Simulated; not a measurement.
# InGaP2 (zincblende [001] superlattice) (Pmm2): band gap by G0W0 on PBEsol, part 2 of 2

Wanted: the gap of InGaP2 (zincblende [001] superlattice) (Pmm2) with a many-body correction, and the time that it takes.

PBEsol, then G0W0 on it, plane waves, PAW. Known limits of the many-body steps: finite bands, screening cutoff and k mesh; no spin-orbit coupling in G0W0; d shells not analysed; screening cutoff under 40 eV in some runs.

So far. Step 2 (The PBEsol band structure): Over mesh and path the gap is 0.955 eV, direct, at k = Γ. Step 3 (One-shot GW): Over 10 of 18 irreducible mesh points the G0W0 gap is 1.677 eV, direct, at k = Γ. The PBEsol gap of this run on the mesh is 0.948 eV. The two states that bound the G0W0 gap lie that far apart at the start, so the correction of the gap is 1.677 − 0.948 = +0.729 eV. The start of this run differs from the step before in mesh (6×6×2 and 4×4×2).

The structure was built from a prototype and need not be the compound's stable phase.

### 4. Spin-orbit coupling

This run has two-component orbitals with spin-orbit coupling.

This step: DFT, PBEsol with spin-orbit coupling, plane waves, PAW; PAW set soft_1.

File input.yaml:

```yaml
crystal:
  lattice:
    - [3.9921846874, 0.0, 0.0]
    - [0.0, 3.9946131011, 0.0]
    - [0.0, 0.0, 11.367118017]
  atoms:
    - { symbol: Ga, position: [0.0, 0.0, 0.0584875526] }
    - { symbol: P, position: [0.5, 0.0, 0.1740143415] }
    - { symbol: Ga, position: [0.5, 0.5, 0.2893808615] }
    - { symbol: P, position: [0.0, 0.5, 0.4037060052] }
    - { symbol: In, position: [0.0, 0.0, 0.5392547433] }
    - { symbol: P, position: [0.5, 0.0, 0.673910065] }
    - { symbol: In, position: [0.5, 0.5, 0.8083718985] }
    - { symbol: P, position: [0.0, 0.5, 0.9441462251] }
kpoints:
  mp_grid: { grid: [6, 6, 2] }
  band_path:
    path:
      - [0.0, 0.0, 0.0]
      - [0.5, 0.0, 0.0]
      - [0.5, 0.5, 0.0]
      - [0.0, 0.5, 0.0]
      - [0.0, 0.0, 0.5]
      - [0.5, 0.0, 0.5]
      - [0.5, 0.5, 0.5]
      - [0.0, 0.5, 0.5]
    npoints: 1
hamiltonian:
  xc: pbesol
  pseudopotentials: { kind: paw_fr, paw: { folder: soft_1 }, xc_functional: pbe }
scf:
  occupations: { method: fermi_dirac, width: 0.02 }
  n_extra_bands: 12
magnetization:
  noncollinear: true
  spin_orbit: true
output:
  eigenvalues: true
  write_density: true
  write_potential: true
  elf: true
  volumetric_format: npy
```

The run is started by

```sh
> dft run input.yaml --threads 4 --pin off --max-ram 17510MiB --backend cpu --events-out ev --progress --plain --runs-dir out
```

Numbers of over 12 decimals in the logs are rounded to 6 here.

Output:

```text
[...]
non-collinear run that drives no moment, with spin-orbit: no starting moment large enough to seed its density (crystal.atoms[].spin), no starting occupations that ask for one, no magnetisation constraint and no magnetic field, so the semilocal B_xc is pinned to zero
Crystal: 8 atoms, lattice volume = 181.274 Å³
Basis set: ecut = 420 eV, 3549 PW (Γ)
Bands: 84, of which v1, the nominal top of the filled ones, is band 72 counted from 1 (71 counted from 0)
Symmetry: 4 space group operations + 4 with time reversal
[...]
k-points: 32 of 72
Projection manifold: j_resolved (fully-relativistic pseudo-atomic orbitals)
[...]
SCF iter   1: F=—  HF=-21504.430115 eV  |F-HF|=—  |Δ(HF+E_count)|=         —  Δρ=3.81e-2  dr2=2.82e0  dr2_m=0.00e0 (ungated)  ethr=3.10e-3  |M|=0.00e0 ∫|m|=0.00e0 μB  |m|>n=0.0e0 m-floor=0.0e0 τ_xc=0.0e0  β_m=0.30  ⟨swp⟩=8.0  Hψ=13467  notcnv=0
[...]
spin=Noncollinear: Resta preconditioning applied to the charge; magnetization (m_x, m_y, m_z) channels mix plain (no charge-response kernel on spin).
SCF iter   2: F=—  HF=-21503.987870 eV  |F-HF|=—  |Δ(HF+E_count)|=   4.42e-1  Δρ=2.81e-2  dr2=1.34e0  dr2_m=0.00e0 (ungated)  ethr=3.10e-3  |M|=0.00e0 ∫|m|=0.00e0 μB  |m|>n=0.0e0 m-floor=0.0e0 τ_xc=0.0e0  β_m=0.60  ⟨swp⟩=1.9  Hψ=3290  notcnv=0  defer=161
[...]
SCF iter   9: F=-21503.684006 eV  HF=-21503.684006 eV  |F-HF|=3.89e-8  |Δ(HF+E_count)|=   1.01e-6  Δρ=4.82e-6  dr2=4.32e-8  dr2_m=0.00e0 (ungated)  ethr=1.39e-10  |M|=0.00e0 ∫|m|=0.00e0 μB  |m|>n=0.0e0 m-floor=0.0e0 τ_xc=0.0e0  ⟨swp⟩=12.8  Hψ=10966  notcnv=0
SCF 1 converged in 9 iterations: F = -21503.684006 eV  dr2 = 4.32e-8
[...]
SCF converged after 9 iterations
Magnetization: |M| = 0.0000 μB,  M = (+0.0000, +0.0000, +0.0000) μB
Absolute magnetization: 0.0000 μB (∫|m|)
  site 0: m = (+0.0000, +0.0000, +0.0000) μB, |m| = 0.0000 μB  (R = 0.98 Å)
  site 1: m = (+0.0000, +0.0000, +0.0000) μB, |m| = 0.0000 μB  (R = 0.99 Å)
  site 2: m = (+0.0000, +0.0000, +0.0000) μB, |m| = 0.0000 μB  (R = 0.98 Å)
  site 3: m = (+0.0000, +0.0000, +0.0000) μB, |m| = 0.0000 μB  (R = 0.98 Å)
  site 4: m = (+0.0000, +0.0000, +0.0000) μB, |m| = 0.0000 μB  (R = 1.04 Å)
  site 5: m = (+0.0000, +0.0000, +0.0000) μB, |m| = 0.0000 μB  (R = 1.04 Å)
  site 6: m = (+0.0000, +0.0000, +0.0000) μB, |m| = 0.0000 μB  (R = 1.04 Å)
  site 7: m = (+0.0000, +0.0000, +0.0000) μB, |m| = 0.0000 μB  (R = 0.98 Å)
Free energy (F): -21503.684006 eV
[...]
Internal energy: -21503.684006 eV  (E = F + TS)
E sigma→0 (E₀):  -21503.684006 eV
Fermi energy:    7.537762 eV
[...]
--- Band table (eV; the first three rows and the last of 32) ---
  k-point 0: bands = [... 68 lower, 7.0271, 7.0271, 7.0728, 7.0728, 8.0007, 8.0007, 8.4324, 8.4324, ... 8 higher]
  k-point 1: bands = [... 68 lower, 6.5844, 6.5844, 6.6477, 6.6477, 8.4068, 8.4068, 8.4437, 8.4437, ... 8 higher]
  k-point 2: bands = [... 68 lower, 6.3518, 6.4094, 6.9423, 6.9509, 8.7349, 8.7386, 9.0618, 9.0685, ... 8 higher]
  k-point 31: bands = [... 68 lower, 4.2286, 4.2286, 4.2348, 4.2348, 9.4795, 9.4795, 9.5402, 9.5402, ... 8 higher]
```

Elapsed: 94 s, on 4 threads of Arm Neoverse N1, shared host; peak memory 1.8 GiB.

This step gave:

| Property | Result |
| --- | --- |
| gap | 0.9280 eV |
| valence top at | Γ |
| conduction bottom at | Γ |
| least direct gap | 0.9280 eV |

Over mesh and listed points the gap is 0.928 eV, direct, at k = Γ. PBEsol+SOC against PBEsol: 0.928 − 0.955 = −0.027 eV, with the same mesh, set of files (read in its fully relativistic form for the spin-orbit run) and cutoff, and both edges at the same k points. The spin-orbit run sees mesh and listed points alone, so its gap is an upper bound: the coupling can move an edge off these points, the more so as this crystal has no centre of inversion, and the change over the zone, its sign included where it is small, is not known.

### 5. Side by side

Each gap is the least one over the points named; times are wall times on shared hosts, not benchmarks. A G0W0 time includes the run's own self-consistent start. Runs with listed points see these and the mesh alone, so an edge that moves elsewhere is missed. Rows marked * are further runs, not shown as steps, whose inputs differ from the G0W0 step on the same start in the columns given; solver thresholds can differ too. Rows marked ? have an edge level that the program doubts.

```
        level   mesh       files, cutoff  bands summed, screening                            points  gap (eV)  valence top  conduction bottom  least direct gap (eV)   time
       PBEsol  6×6×2  soft_1 PAW, 420 eV                        -                     mesh and path     0.955            Γ                  Γ                  0.955   36 s
   PBEsol+SOC  6×6×2  soft_1 PAW, 420 eV                        -            mesh and listed points     0.928            Γ                  Γ                  0.928   94 s
G0W0@PBEsol*?  4×4×2  soft_1 PAW, 420 eV               124, 36 eV  10 of 18 irreducible mesh points     1.625            Γ                  Γ                  1.625   89 s
  G0W0@PBEsol  4×4×2  soft_1 PAW, 420 eV               387, 90 eV  10 of 18 irreducible mesh points     1.677            Γ                  Γ                  1.677  9 min
```

### 6. Results

```
PBEsol gap over mesh and path                         : 0.955 eV, direct, at k = Γ
G0W0@PBEsol gap over 10 of 18 irreducible mesh points : 1.677 eV, direct, at k = Γ
PBEsol+SOC gap over mesh and listed points            : 0.928 eV
GW settings                                           : 4×4×2 mesh, 351 empty bands, screening to 90 eV, PAW set soft_1 files
known limits                                          : finite bands, screening cutoff and k mesh; no spin-orbit coupling in G0W0; d shells not analysed; screening cutoff under 40 eV in some runs
```

What this shows: Over 10 of 18 irreducible mesh points the G0W0 gap is 1.677 eV, direct, at k = Γ. The PBEsol gap of this run on the mesh is 0.948 eV. The two states that bound the G0W0 gap lie that far apart at the start, so the correction of the gap is 1.677 − 0.948 = +0.729 eV. The valence state moves by 6.737 − 7.062 = −0.325 eV and the conduction state by 8.414 − 8.010 = +0.404 eV, on the run's own scale; how far single levels stand from their limit in bands is not shown. Both edges that PBEsol shows over mesh and path lie at k points where levels were corrected. Levels at other points were not corrected, so a lower G0W0 gap elsewhere in the zone is not ruled out. From 124 bands and 36 eV to 387 bands and 90 eV the gap moves by 1.677 − 1.625 = +0.052 eV; bands and screening cutoff rise together, so their parts are not told apart. Two runs can't test a law of convergence, so the limit is not known. PBEsol+SOC against PBEsol: 0.928 − 0.955 = −0.027 eV, with the same mesh, set of files (read in its fully relativistic form for the spin-orbit run) and cutoff, and both edges at the same k points. The spin-orbit run sees mesh and listed points alone, so its gap is an upper bound: the coupling can move an edge off these points, the more so as this crystal has no centre of inversion, and the change over the zone, its sign included where it is small, is not known. What spin-orbit coupling does to the G0W0 levels was not computed, so no sum with the G0W0 gap is formed. The G0W0 runs are scalar-relativistic. One-shot GW is known to converge slowly in bands for compounds with shallow d shells. The cell holds Ga and In; the filling of the d shell and its place against the gap were not analysed here. No pair of G0W0 runs that differ in the mesh alone is shown (4×4×2 is a supercell whose nearest images lie 16 Å apart), so the error from the mesh is not known here. G0W0 is shown with one set of atomic data (soft_1 PAW), so the error from the files is not known here. A screening cutoff under 40 eV is crude: G0W0@PBEsol with 124 bands at 36 eV.

[Paths, hosts, dates, memory and timing lines, banners, echoed tables and standing remarks are left out of the program output.]

[Logs are printed without paths, hosts, clocks, repeated set-up lines and the standing remarks that a program may print on its own settings, such as how far it seeks lower states.]

[Runs of the session that timed out or met a known fault of the program may be left out.]

[Cells called generated may have been cut or substituted from an entry of the Crystallography Open Database or the Materials Project.]

[Hosts, paths, dates, database ids (printed as entryN), source tags and the programs' standing remarks are cut or masked in the printed files.]

[Where an RPA ε∞ is given, it is that of the G0W0 mesh and is not shown converged in it. Names of k-points follow the symmetry that the program found, which can be lower than the space group named. Band edges on a path are those of the sampled points; other points can move an edge, and change direct to indirect where valleys lie close.]

[Hybrid gaps are those of their k-mesh and are not shown converged in it.]
